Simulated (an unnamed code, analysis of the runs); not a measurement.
# Scatterers in a linear Ga chain, part 5 of 5

Which defect blocks the current most, and in which spin?

unnamed code; DFT PBE, plane waves, PAW; relaxation of a chain's period (the session's first sound run).

So far, conductance of the junction (G₀): step 4 (transmission between the leads, 14 atoms) 1.25; step 7 (transmission between the leads, 14 atoms (run 2)) 0.609; step 10 (transmission between the leads, 16 atoms) 0.267.

**11. Landauer integrals, 16 atoms (continued)**

T(E) held rigid; rough near sharp steps of T(E). Conductance at 300 K against shift of the leads' level:

shift of the leads' level (eV), log10 conductance at 300 K (G₀) and a bar from the least value:
```
    -1.65       -0.2 ##########################
    -1.55       -0.3 #########################
    -1.45       -0.9 ################
    -1.40       -1.6 #######
    -0.55       -2.1 
    -0.45       -1.1 ##############
    -0.35       -1.0 ###############
    -0.30       -1.0 ################
    -0.20       -0.8 ##################
    -0.10       -0.6 ####################
     0.00       -0.6 #####################
     0.05       -0.6 #####################
     0.15       -0.6 #####################
     0.25       -0.6 #####################
     0.35       -0.5 ######################
     0.40       -0.4 #######################
     0.50       -0.3 ########################
     0.60       -0.2 ##########################
     0.70       -0.2 ###########################
     0.75       -0.1 ###########################
     0.85       -0.1 ############################
     0.95        0.0 ############################
     1.05        0.0 #############################
     1.10        0.0 #############################
     1.20        0.1 #############################
     1.30        0.1 ##############################
     1.40        0.1 ##############################
     1.45        0.1 ##############################
     1.55        0.1 ##############################
     1.65        0.1 ##############################
```

T(E) held rigid; rough near sharp steps of T(E). The thermopower at 300 K by shift of the leads' level:

```csv
shift of the leads' level (eV),thermopower at 300 K (μV/K)
-1.65,10.9
-1.55,41.1
-1.40,314
-0.55,-306
-0.40,-10.4
-0.30,-27.3
-0.15,-23.5
-0.05,-11.5
0.05,0.436
0.20,-3.00
0.30,-19.8
0.45,-16.2
0.55,-13.9
0.70,-11.2
0.80,-9.55
0.90,-7.91
1.05,-5.58
1.15,-4.17
1.30,-2.42
1.40,-1.54
1.55,-0.651
1.65,-0.312
```

The two levels move by half the bias each and T(E) is held rigid. Current from the zero-bias T(E) against bias:

```csv
bias (V),current from the zero-bias T(E) (μA)
0.000,0
0.100,2.05
0.200,4.03
0.300,5.85
0.400,7.52
0.500,9.09
0.600,10.7
0.700,12.3
0.800,14.1
0.900,16.0
1.000,18.1
1.100,20.2
1.200,22.4
1.300,24.8
1.400,27.4
1.500,30.2
1.600,33.2
1.700,36.5
1.800,39.9
1.900,43.5
2.000,47.4
```

The thermopower is -5.20 μV/K. The Lorenz ratio is 0.94, where the Wiedemann-Franz law gives 1. Moving the level by up to 0.1 eV either way gives -18 to 4.5 μV/K.

**12. A repeat with changed settings**

This step: DFT PBE, plane waves, PAW; transmission of a junction in a chain; changed: scf.mixing = {"algorithm": "broyden", "beta": 1.5, "ndim": 1, "preconditioner": "none"}, scf.max_iter = 100 (unnamed code).

System of this step: linear Ga chain, one atom moved sideways, not relaxed. The cell holds 14 atoms: 14 Ga. Its edges and angles: a = 7.500 Å, b = 7.500 Å, c = 32.039 Å, α = 90.0°, β = 90.0°, γ = 90.0°. Regions: held atoms, 8 atoms (8 Ga); free atoms, 6 atoms (6 Ga). Vacuum lies along a and b. The structure's axis is c.

The input of the transmission run (one atom moved sideways, not relaxed) is made doubtful on purpose. The ELF is not written this time.

input.yaml reads:

```yaml
crystal:
  lattice:
    - [7.5, 0.0, 0.0]
    - [0.0, 7.5, 0.0]
    - [0.0, 0.0, 32.039056909]
  atoms:
    - { symbol: Ga, position: [0.5, 0.5, 0.0] }
    - { symbol: Ga, position: [0.5, 0.5, 0.071428571] }
    - { symbol: Ga, position: [0.5, 0.5, 0.142857143] }
    - { symbol: Ga, position: [0.5, 0.5, 0.214285714] }
    - { symbol: Ga, position: [0.5, 0.5, 0.285714286] }
    - { symbol: Ga, position: [0.5, 0.5, 0.357142857] }
    - { symbol: Ga, position: [0.5, 0.5, 0.428571429] }
    - { symbol: Ga, position: [0.66, 0.5, 0.5] }
    - { symbol: Ga, position: [0.5, 0.5, 0.571428571] }
    - { symbol: Ga, position: [0.5, 0.5, 0.642857143] }
    - { symbol: Ga, position: [0.5, 0.5, 0.714285714] }
    - { symbol: Ga, position: [0.5, 0.5, 0.785714286] }
    - { symbol: Ga, position: [0.5, 0.5, 0.857142857] }
    - { symbol: Ga, position: [0.5, 0.5, 0.928571429] }
kpoints:
  mp_grid: { grid: [1, 1, 4] }
scf:
  occupations: { method: fermi_dirac, width: 0.05 }
  mixing: { algorithm: broyden, beta: 1.5, ndim: 1, preconditioner: none }
  max_iter: 100
hamiltonian:
  xc: pbe
output:
  transmission:
    e_range: [-2, 2]
    de: 0.035
    kmesh: [1, 1]
    reduced_basis: true
    leads: [[13, 0]]
  dos: { projected: true, e_range: [-4, 3] }
  write_potential: true
  write_density: true
  volumetric_format: npy
```

Launch:

```
$ dft run input.yaml --threads 4 --pin off --max-ram 8192MiB --backend cpu --events-out ev --progress --plain --runs-dir out
```

The program printed:

```text
Error: invalid value for `scf.mixing.beta`: must be finite and in (0, 1]; got 1.5
```

Wall time 0.03 s (4 threads of Arm Neoverse V1, shared host); peak memory 0.031 GiB.

The program refused the input before any cycle.

The program's message: “Error: invalid value for `scf.mixing.beta`: must be finite and in (0, 1]; got 1.5”

The change that led to it: scf.mixing.

**13. Summary of results**

| Quantity | Value |
| --- | --- |
| conductance of the perfect wire | 2.00 G₀ |
| conductance, one atom moved sideways, not relaxed | 1.25 G₀ |
| thermopower, one atom moved sideways, not relaxed | -1.32 μV/K |
| conductance, two Ga replaced by Li, 3 periods apart | 0.609 G₀ (one error term of 474 %, so a rough value at best) |
| thermopower, two Ga replaced by Li, 3 periods apart | -104 μV/K (rough, as the conductance is) |
| conductance, HH set into the chain | 0.267 G₀ |
| thermopower, HH set into the chain | -5.20 μV/K |

What this shows: The lowest conductance comes with HH set into the chain (0.267 G₀) and the highest with one atom moved sideways, not relaxed (1.25 G₀). With one atom moved sideways, not relaxed, 63 % of the conductance of that run's own lead (2.00 G₀) is left. With two Ga replaced by Li, 3 periods apart, 30 % of the conductance of that run's own lead (2.00 G₀) is left. With HH set into the chain, 13 % of the conductance of that run's own lead (2.00 G₀) is left, so it blocks most of the current. Transport is coherent and elastic here: the atoms are frozen, so scattering by vibrations plays no part. The free region is short: held atoms still bear up to 0.8 eV/Å after a relaxation, and in that cell it isn't centred on the defect. In 1 run the program finds the step of the lead's Hamiltonian too large, so longer leads may change the transmission. One term of the program's error estimate for a conductance, of a junction or of the perfect wire, reaches 474 % in this session. The lead's cell of one atom keeps the chain straight and evenly spaced; a zigzag or dimerised form may lie lower.

[Logs are printed without paths, hosts, clocks, repeated set-up lines and the standing remarks that a program may print on its own settings, such as how far it seeks lower states.]

[Hosts, paths, dates, database ids (printed as entryN), source tags and the programs' standing remarks are cut or masked in the printed files.]
